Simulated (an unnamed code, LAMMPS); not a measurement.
# Relaxing a frame of liquid N-methylformamide from 298 K (108 atoms), part 3 of 3

Aim: bring a frame of liquid N-methylformamide from 298 K (108 atoms) to a nearby minimum of the energy and see what moves.

unnamed code; Kohn-Sham DFT, PBE+D4, PAW (set soft_2), plane waves.

The cell: 24 C, 12 N, 12 O and 60 H. The network of contacts between molecules at the start is that of the classical potential that made the cell. Sampling is at Γ alone, for a cell whose shortest periodic width is 11 Å.

So far, density (g/cm³): step 5 (distances and neighbours after relaxation) 1.05.

**6. Single point at the relaxed geometry**

The electronic structure is read at the final geometry, in a run of its own.

input.yaml reads:

```yaml
crystal:
  lattice:
    - [10.60802, -0.10587, -0.4749]
    - [-0.10587, 10.1102, -0.10741]
    - [-0.4749, -0.10741, 10.4633]
  atoms:
    - { symbol: C, position: [0.98594, 0.13132, 0.16973] }
    - { symbol: "N", position: [0.96816, 0.22335, 0.27458] }
    - { symbol: C, position: [0.04201, 0.33007, 0.30314] }
    - { symbol: O, position: [0.13573, 0.36201, 0.24486] }
    - { symbol: H, position: [0.08625, 0.12859, 0.15331] }
    - { symbol: H, position: [0.93158, 0.1597, 0.08042] }
    - { symbol: H, position: [0.9537, 0.03254, 0.19505] }
    - { symbol: H, position: [0.88471, 0.21392, 0.31698] }
    - { symbol: H, position: [0.01511, 0.39057, 0.3852] }
    - { symbol: C, position: [0.63561, 0.94128, 0.00782] }
    - { symbol: "N", position: [0.65708, 0.80433, 0.97371] }
    - { symbol: C, position: [0.63608, 0.75609, 0.8527] }
    - { symbol: O, position: [0.60333, 0.82204, 0.75809] }
    - { symbol: H, position: [0.53641, 0.96702, 0.98247] }
    - { symbol: H, position: [0.69536, 0.00932, 0.95819] }
    - { symbol: H, position: [0.65773, 0.9549, 0.11142] }
    - { symbol: H, position: [0.6786, 0.74101, 0.04711] }
    - { symbol: H, position: [0.65195, 0.64792, 0.84537] }
    - { symbol: C, position: [0.416, 0.77882, 0.20511] }
    - { symbol: "N", position: [0.35888, 0.72723, 0.08245] }
    - { symbol: C, position: [0.39557, 0.6151, 0.02709] }
    - { symbol: O, position: [0.48099, 0.54282, 0.07137] }
    - { symbol: H, position: [0.51807, 0.76269, 0.2136] }
    - { symbol: H, position: [0.37572, 0.73207, 0.28659] }
    - { symbol: H, position: [0.39908, 0.88501, 0.2119] }
    - { symbol: H, position: [0.27821, 0.7714, 0.04346] }
    - { symbol: H, position: [0.34125, 0.59252, 0.93334] }
    - { symbol: C, position: [0.25531, 0.80959, 0.63501] }
    - { symbol: "N", position: [0.18409, 0.90986, 0.56385] }
    - { symbol: C, position: [0.23231, 0.98835, 0.47907] }
    - { symbol: O, position: [0.34367, 0.98834, 0.44988] }
    - { symbol: H, position: [0.21188, 0.71168, 0.61112] }
    - { symbol: H, position: [0.25363, 0.82856, 0.73857] }
    - { symbol: H, position: [0.35355, 0.81233, 0.61102] }
    - { symbol: H, position: [0.08876, 0.91818, 0.57553] }
    - { symbol: H, position: [0.16177, 0.05695, 0.43442] }
    - { symbol: C, position: [0.81806, 0.46471, 0.09525] }
    - { symbol: "N", position: [0.75446, 0.4729, 0.21187] }
    - { symbol: C, position: [0.72112, 0.58804, 0.26154] }
    - { symbol: O, position: [0.74685, 0.69865, 0.21777] }
    - { symbol: H, position: [0.91767, 0.49664, 0.11272] }
    - { symbol: H, position: [0.77248, 0.52884, 0.02227] }
    - { symbol: H, position: [0.8121, 0.36305, 0.05702] }
    - { symbol: H, position: [0.72531, 0.38651, 0.25118] }
    - { symbol: H, position: [0.66847, 0.5786, 0.34721] }
    - { symbol: C, position: [0.44886, 0.2124, 0.2058] }
    - { symbol: "N", position: [0.50226, 0.14198, 0.3165] }
    - { symbol: C, position: [0.6244, 0.14651, 0.3575] }
    - { symbol: O, position: [0.7082, 0.21324, 0.30982] }
    - { symbol: H, position: [0.50373, 0.30285, 0.19146] }
    - { symbol: H, position: [0.35175, 0.2391, 0.22112] }
    - { symbol: H, position: [0.4475, 0.15022, 0.11812] }
    - { symbol: H, position: [0.44113, 0.08501, 0.36633] }
    - { symbol: H, position: [0.64802, 0.08366, 0.44106] }
    - { symbol: C, position: [0.30131, 0.41967, 0.56139] }
    - { symbol: "N", position: [0.33758, 0.4516, 0.43512] }
    - { symbol: C, position: [0.4552, 0.48885, 0.4128] }
    - { symbol: O, position: [0.54627, 0.50283, 0.49536] }
    - { symbol: H, position: [0.29577, 0.31209, 0.57393] }
    - { symbol: H, position: [0.2088, 0.46117, 0.57492] }
    - { symbol: H, position: [0.37235, 0.46123, 0.634] }
    - { symbol: H, position: [0.27103, 0.43766, 0.35843] }
    - { symbol: H, position: [0.46443, 0.50766, 0.30998] }
    - { symbol: C, position: [0.06399, 0.48676, 0.88475] }
    - { symbol: "N", position: [0.13611, 0.40042, 0.97161] }
    - { symbol: C, position: [0.23373, 0.33003, 0.93749] }
    - { symbol: O, position: [0.27281, 0.32726, 0.82939] }
    - { symbol: H, position: [0.07358, 0.59009, 0.91897] }
    - { symbol: H, position: [0.96344, 0.45744, 0.87528] }
    - { symbol: H, position: [0.10008, 0.47937, 0.79029] }
    - { symbol: H, position: [0.11893, 0.39477, 0.0663] }
    - { symbol: H, position: [0.27786, 0.27223, 0.01736] }
    - { symbol: C, position: [0.00703, 0.10602, 0.7781] }
    - { symbol: "N", position: [0.87668, 0.06503, 0.741] }
    - { symbol: C, position: [0.84478, 0.97804, 0.64494] }
    - { symbol: O, position: [0.92044, 0.92372, 0.57754] }
    - { symbol: H, position: [0.05343, 0.14336, 0.69601] }
    - { symbol: H, position: [0.06235, 0.02373, 0.81893] }
    [... 24 atom lines left out ...]
    - { symbol: O, position: [0.72535, 0.23542, 0.88213] }
    - { symbol: H, position: [0.43479, 0.1282, 0.64552] }
    - { symbol: H, position: [0.555, 0.04045, 0.7349] }
    - { symbol: H, position: [0.5958, 0.17658, 0.63892] }
    - { symbol: H, position: [0.42734, 0.27003, 0.81942] }
    - { symbol: H, position: [0.58952, 0.34761, 0.95867] }
kpoints:
  mp_grid: { grid: [1, 1, 1] }
hamiltonian:
  xc: pbe
  dispersion: d4
scf:
  occupations: { method: fermi_dirac, width: 0.05 }
output:
  forces: true
  stress: true
  populations: true
  dos:
    method: { smearing: { sigma: 0.08 } }
    de: 0.1
    projected: { site_lists: { C: [C], H: [H], "N": ["N"], O: [O] } }
  eigenvalues: true
  write_density: true
  write_potential: true
  volumetric_format: npy
```

On the command line:

```console
> dft run input.yaml --threads 4 --pin off --max-ram 8192MiB --backend cpu --events-out ev --progress --plain --runs-dir out
```

Numbers of over 12 decimals in the logs are rounded to 6 here.

Output:

```text
[...]
Crystal: 108 atoms, lattice volume = 1119.650 Å³
Basis set: ecut = 420 eV, 21865 PW (Γ), exchange–correlation on 144×144×144 points (8 copies of the dense FFT grid, shifted against one another)
Bands: 252, of which v1, the nominal top of the filled ones, is band 144 counted from 1 (143 counted from 0)
Symmetry: 1 space group operations
[...]
k-points: 1
[...]
SCF iter   1: F=—  HF=-18407.356029 eV  |F-HF|=—  |Δ(HF+E_count)|=         —  Δρ=6.08e-3  dr2=4.11e-1  ethr=1.77e-3  ⟨swp⟩=6.0  Hψ=1149  notcnv=0  defer=24
[...]
SCF iter  10: F=-18407.268858 eV  HF=-18407.268858 eV  |F-HF|=5.70e-8  |Δ(HF+E_count)|=   7.95e-9  Δρ=2.46e-6  dr2=6.79e-8  ethr=3.47e-11  ⟨swp⟩=19.0  Hψ=2099  notcnv=0
SCF 1 converged in 10 iterations: F = -18407.268858 eV  dr2 = 6.79e-8
[...]
WARN: The input density's exchange-correlation potential varies sharply where the density is thin. Do not read a vacuum level from v_tot or v_xc, or from such a field of the output density. On a cell that repeats whose density bears no net charge and no dipole along the vacuum's axis use v_es (v_loc + v_h of the components); [...]
SCF converged after 10 iterations
Free energy (F): -18407.268858 eV
[...]
Internal energy: -18407.268858 eV  (E = F + TS)
E sigma→0 (E₀):  -18407.268858 eV
Fermi energy:    1.424685 eV
[...]
--- Forces (eV/Å), atoms counted from 1 ---
  atom   1  C     -0.00340396     0.00202762    -0.00024448
  atom   2  N     -0.00162332    -0.00227414     0.00309498
  atom   3  C      0.00560226     0.00565284     0.00139027
  atom   4  O     -0.00164926    -0.00108742     0.00016104
  atom   5  H      0.00018340     0.00036451     0.00067899
  atom   6  H     -0.00096331    -0.00033866    -0.00119895
  atom   7  H     -0.00270606    -0.00206363     0.00134275
  atom   8  H      0.00216316    -0.00235333    -0.00283684
  atom   9  H     -0.00033613    -0.00082678    -0.00097909
  atom  10  C     -0.00304835    -0.00105649     0.00075625
  atom  11  N     -0.00364194    -0.00136162     0.00482623
  atom  12  C     -0.00040939     0.00694673    -0.00494410
  atom  13  O     -0.00037482    -0.00253366     0.00537519
  atom  14  H      0.00501438    -0.00057804     0.00154031
[...]
atom 107  H      0.00322232     0.00130270    -0.00211271
  atom 108  H      0.00131392    -0.00157083     0.00219582
  max |Σ_I F_I| component: 1.78e-4 eV/Å
--- Stress (GPa, compression-positive) ---
       -0.003933      -0.009410      -0.030049
       -0.009410      -0.028873       0.010728
       -0.030050       0.010729      -0.016814
  P = ⅓ Tr σ = -0.0165 GPa (-0.165 kbar)
--- Band table (eV) ---
[...]
--- Löwdin populations: 108 sites ---
  site symbol       q [e]
     0      C      4.3533
     1      N      5.2298
     2      C      3.6995
[...]
107      H      0.8327
  spilling = 0.013679 (of n_electrons = 288.000000)
```

Run time: 12 s. Hardware: 4 threads of Arm Neoverse V2, shared host; peak memory 1.2 GiB; 44 s of CPU time.

The program notes that the exchange-correlation potential is rough where the density is thin.

Numbers from this run:

```
free energy                                      : -18407.2689 eV
free energy per atom                             : -170.4377 eV/atom
SCF cycles                                       : 10
pressure                                         : -0.01654 GPa
r.m.s. force component                           : 0.00287 eV/Å
longest force                                    : 0.01459 eV/Å
Fermi energy                                     : 1.425 eV
gap (highest filled to lowest empty level) : 4.364 eV
spilling of the projection                       : 0.01368
```

Löwdin charges by element and coordination (they lack the spilled electrons, 0.036 e an atom on average):

```csv
element,coordination,atoms,mean charge (e),spread,least,most
C,all,24,-0.0229,0.330,-0.358,0.319
C,3,12,0.307,0.0076,0.297,0.319
C,4,12,-0.352,0.0024,-0.358,-0.349
H,all,60,0.218,0.0544,0.146,0.333
N,all,12,-0.243,0.0116,-0.260,-0.228
O,all,12,-0.473,0.0117,-0.488,-0.450
```

States in the cell by windows of 1 eV, zero at the Fermi level; the larger projections on atomic orbitals stand beside the total:

```csv
from (eV),to (eV),total,C p,H s,O p,N p,C s
-14,-13,5.7,0.4,1.3,0.0,1.4,2.3
-13,-12,0.0,0.0,0.0,0.0,0.0,0.0
-12,-11,12.2,1.2,2.9,0.9,4.0,1.7
-11,-10,19.7,4.6,4.6,1.0,5.5,2.1
-10,-9,16.1,6.4,4.0,1.0,3.1,1.1
-9,-8,9.9,3.5,1.2,2.1,2.2,0.1
-8,-7,41.0,16.3,6.1,7.0,8.8,0.3
-7,-6,32.4,13.3,7.1,7.9,2.6,0.1
-6,-5,36.7,16.4,7.7,9.1,2.3,0.1
-5,-4,0.0,0.0,0.0,0.0,0.0,0.0
-4,-3,11.8,0.5,1.2,6.4,3.5,0.0
-3,-2,36.1,1.4,3.2,20.5,10.1,0.1
-2,2,0.0,0.0,0.0,0.0,0.0,0.0
2,3,21.6,10.3,1.8,3.9,3.3,0.5
3,4,11.8,3.0,2.8,1.0,0.8,0.9
4,5,20.0,2.6,6.4,0.3,0.4,2.0
```

The curve was stored every 0.100 eV, coarse against its broadening of 0.08 eV, so these counts are rough.

Between -23 and -14 eV lie 66 more states.

The levels nearest the highest filled one (over half full), pooled over k-points and spins:

```csv
level less the highest filled one (eV),occupation
-0.320,2
-0.252,2
-0.209,2
-0.0575,2
-0.0273,2
0,2
4.36,0
4.47,0
4.57,0
4.68,0
4.69,0
4.75,0
```

Electrostatic potential energy in the ab plane at fractional z = 0.205, with atoms of H and C and N and O within 0.2 Å of it. With pseudopotentials it is smooth inside the atoms' cores, unlike the true potential.

Values in eV, 13 rows by 16 columns, each cell a mean:
```
  4   4   5   5   5   3  -1   3   5   4   4   4   5   5   3   2
  4   3   3   4   4   0 -27  -3   4   5   5   5   5   5   4   4
 -9 -11  -2   3   4  -4 -37 -27 -15   2   5   4   3   4   1  -4
-13 -34  -8   4   4   0 -19 -12 -11   3   4 -25 -30   1  -2  -3
  2  -6 -23   2   4   4   3   4   5   5   1 -21 -19   3   4   3
  4   3   2   4   5   5   5   5   5   5  -1 -17  -9   2   4   4
  4   5   5   5   5   5   5   5   5   5   3 -25 -38  -4   3   4
  3  -3 -10   4   5   5   5   4   4   4   3 -13 -19   0   4   4
  1 -10 -21   3   5   4   3  -3 -12   3   4   1   2   4   4   3
  0   3   4   5   3 -16 -17 -30 -13   3   5   5   5   4   2  -3
-14   1   4   4   3  -3 -20 -35  -7   4   5   5   5   4   0 -18
-21  -1   3   4   4   4   2   0   3   4   5   5   5   4   0 -25
  1   4   4   5   5   4   4   4   4   4   4   4   5   4  -2 -26
```
Columns run along a (10.6 Å; values clipped at the 3rd and 97th percentile), rows up along b (10.1 Å). Atoms in or near the plane, at fractional coordinates: H at (0.95, 0.03), C at (0.42, 0.78), H at (0.52, 0.76), H at (0.40, 0.89), N at (0.75, 0.47), O at (0.75, 0.70), C at (0.45, 0.21), H at (0.50, 0.30), H at (0.35, 0.24), H at (0.14, 0.65).

Valence density in the ab plane at fractional z = 0.205, with atoms of H and C and N and O within 0.2 Å of it. It is the smooth field of the valence electrons, not physical close to the nuclei.

Ten steps, logarithmic in the rise over the least value, from '0' (0.0 e/Å³) to '9' (5.7 e/Å³), each cell a mean:
```
100000000001110000000000000122
000000000024431000000000000011
111111000136753100000000000011
433333100246765321000000001123
665554211246776642101233212345
777654211256777753113676423456
667764211245665542125899633345
456664210123332211135899632223
124664200011111100135777421001
012332100000011110135665310000
000110000000011110135666421100
000000000000011100125788642110
011222100000000000125898742110
123554210000000000024787632111
235786410000011110013555321111
346897420011124431012332110112
334665311133456752111111001233
432332111366677642112211012355
542211001367777642122221012466
654310001245676531112211012467
765420000123455421111110002467
654310000001233211000000002467
542100000000011100000000002467
321000000000000000000000001355
```
Columns run along a (10.6 Å), rows up along b (10.1 Å). Atoms in or near the plane, at fractional coordinates: H at (0.95, 0.03), C at (0.42, 0.78), H at (0.52, 0.76), H at (0.40, 0.89), N at (0.75, 0.47), O at (0.75, 0.70), C at (0.45, 0.21), H at (0.50, 0.30), H at (0.35, 0.24), H at (0.14, 0.65).

Mean Löwdin charges: C -0.02, H +0.22, N -0.24, O -0.47 e (they miss 1.4 % of the electrons, so they add up to more than the cell's charge). The largest share in the top eV of filled states is O p (56 % of the projected weight), and in the lowest eV of empty states C p (52 % of the projected weight).

The surroundings of N11, one of the 12 N atoms, nearest first, numbered as they follow in the input and with coordinates relative to it.

```csv
atom,x,y,z,distance (Å),bonds,Löwdin charge (e)
N11,0.00,0.00,0.00,0.00,3,-0.26
H17,0.20,-0.65,0.76,1.02,1,0.31
C12,-0.16,-0.47,-1.25,1.35,3,0.32
C10,-0.26,1.38,0.35,1.45,4,-0.35
H18,0.02,-1.57,-1.32,2.05,1,0.15
H16,-0.07,1.51,1.42,2.08,1,0.21
H14,-1.30,1.66,0.13,2.11,1,0.19
H15,0.39,2.07,-0.20,2.12,1,0.20
O13,-0.47,0.21,-2.23,2.29,1,-0.45
O40,0.85,-1.10,2.52,2.88,1,-0.48
H90,2.87,0.34,-0.18,2.89,1,0.16
```

The column of bonds counts only the pairs H-C within 1.34 Å, H-N within 1.27 Å, C-N within 1.79 Å, C-O within 1.68 Å; other neighbours, such as metal atoms beside each other in a compound, aren't counted, and periodic images can show an atom twice.

**7. Other settings**

Changed here: scf.mixing.algorithm = "anderson", scf.mixing.beta = 0.5 and scf.occupations.width = 0.001.

input.yaml reads:

```yaml
crystal:
  lattice:
    - [10.55022, 0.0, 0.0]
    - [0.0, 10.55022, 0.0]
    - [0.0, 0.0, 10.55022]
  atoms:
    [... the 108 atom lines of step 3 ...]
kpoints:
  mp_grid: { grid: [1, 1, 1] }
hamiltonian:
  xc: pbe
  dispersion: d4
scf:
  occupations: { method: fermi_dirac, width: 0.001 }
  mixing: { algorithm: anderson, beta: 0.5 }
output:
  forces: true
  stress: true
  populations: true
  dos:
    method: { smearing: { sigma: 0.08 } }
    de: 0.1
    projected: { site_lists: { C: [C], H: [H], "N": ["N"], O: [O] } }
  eigenvalues: true
```

Output:

```text
[...]
Crystal: 108 atoms, lattice volume = 1174.315 Å³
Basis set: ecut = 420 eV, 22983 PW (Γ), exchange–correlation on 144×144×144 points (8 copies of the dense FFT grid, shifted against one another)
Bands: 252, of which v1, the nominal top of the filled ones, is band 144 counted from 1 (143 counted from 0)
Symmetry: 1 space group operations
[...]
k-points: 1
[...]
SCF iter   1: F=—  HF=-18401.735335 eV  |F-HF|=—  |Δ(HF+E_count)|=         —  Δρ=6.77e-3  dr2=4.69e-1  ethr=1.77e-3  ⟨swp⟩=6.0  Hψ=1166  notcnv=0  defer=24
[...]
SCF iter   9: F=—  HF=-18401.652372 eV  |F-HF|=—  |Δ(HF+E_count)|=   7.79e-7  Δρ=5.52e-6  dr2=3.22e-7  ethr=7.63e-10  ⟨swp⟩=3.0  Hψ=300  notcnv=0  defer=101  κ⁻¹=4.6e-6(r=7)
SCF iter  10: F=-18401.652372 eV  HF=-18401.652372 eV  |F-HF|=1.09e-8  |Δ(HF+E_count)|=   8.28e-8  Δρ=2.53e-6  dr2=6.64e-8  ethr=3.47e-11  ⟨swp⟩=15.0  Hψ=1523  notcnv=0
SCF 1 converged in 10 iterations: F = -18401.652372 eV  dr2 = 6.64e-8
[...]
SCF converged after 10 iterations
Stability not checked: this state was not tested for a lower state beside it, because the mixer in use, unlike msr1, does not test its closes by its own steps (another_mixer; see scf.mixing.algorithm and scf.lower_state_search)
Free energy (F): -18401.652372 eV
[...]
Internal energy: -18401.652372 eV  (E = F + TS)
E sigma→0 (E₀):  -18401.652372 eV
Fermi energy:    1.128646 eV
[...]
Σ components = -18401.652372   (vs F -18401.652372, Δ=0.00e0)
--- Forces (eV/Å), atoms counted from 1 ---
  atom   1  C     -0.33590939    -0.01800908    -1.21639951
  atom   2  N      3.80430447     2.16210672    -0.33630628
  atom   3  C      0.21592130    -0.49651285     1.21965990
  atom   4  O     -0.91560508     0.13377054    -0.52561291
[...]
atom 108  H     -0.28166380    -0.58883001    -0.29595749
  max |Σ_I F_I| component: 1.08e-4 eV/Å
--- Stress (GPa, compression-positive) ---
        2.101611       0.466106       0.011302
        0.466107       2.080053      -0.806685
        0.011302      -0.806687       1.997004
  P = ⅓ Tr σ = 2.0596 GPa (20.596 kbar)
--- Band table (eV) ---
[...]
--- Löwdin populations: 108 sites ---
  site symbol       q [e]
     0      C      4.3238
     1      N      5.2563
     2      C      3.6908
[...]
107      H      0.8525
  spilling = 0.014058 (of n_electrons = 288.000000)
```

It took 11 s on 4 threads; peak memory 1.2 GiB; 42 s of CPU time.

Geometry and reference: those of the single point at the start.

Forces differ from those of the single point at the start by 0.007 meV/Å r.m.s., 6.0e-4 % of their size. It took 0.98 times the reference's time (shared host, so rough).

**8. Results**

```yaml
energy_change_in_the_relaxation: -52.01 meV/atom
r_m_s_displacement: 1.247 Å
largest_displacement: 2.899 Å
free_energy_per_atom: -170.4377 eV/atom
pressure: -0.01654 GPa
r_m_s_force_component: 0.00287 eV/Å
spacing_of_highest_filled_and_lowest_empty_level: 4.364 eV
wall_time_of_the_4_dft_runs: 20 min
```

In words: Relaxation lowers the energy by 52.0 meV/atom and moves atoms by 1.2 Å r.m.s.; the r.m.s. force component goes from 1.1 to 0.0029 eV/Å, the pressure goes from 2.1 to -0.017 GPa, and the gap from 4.03 to 4.36 eV. Displacements are taken in the final cell, so they leave out its strain. By the final cutoffs no bond was broken or made. The cell shrank by 4.7 % in volume. First to last step the energy falls by 5.616 eV, across changes of basis; the largest move, 2.90 Å, is that of H87. The C-O bonds change most in mean length: from 1.216 Å (spread 0.021) to 1.245 Å (spread 0.006). By these cutoffs 50 % of C atoms have 3 and as many 4, all H atoms have 1, all N atoms have 3 and all O atoms have 1 bonded neighbour. The highest filled and lowest empty levels differ by 4.36 eV (at Γ alone); a semilocal functional tends to put such gaps too low. In a disordered cell it changes from sample to sample and from frame to frame.

What to keep in mind: The network of contacts between molecules at the start is that of the classical potential that made the cell; in DFT atoms moved by 1.2 Å r.m.s.

[Logs are printed without paths, hosts, clocks, repeated set-up lines and the standing remarks that a program may print on its own settings, such as how far it seeks lower states.]

[Hosts, paths, dates, database ids (printed as entryN), source tags and the programs' standing remarks are cut or masked in the printed files.]
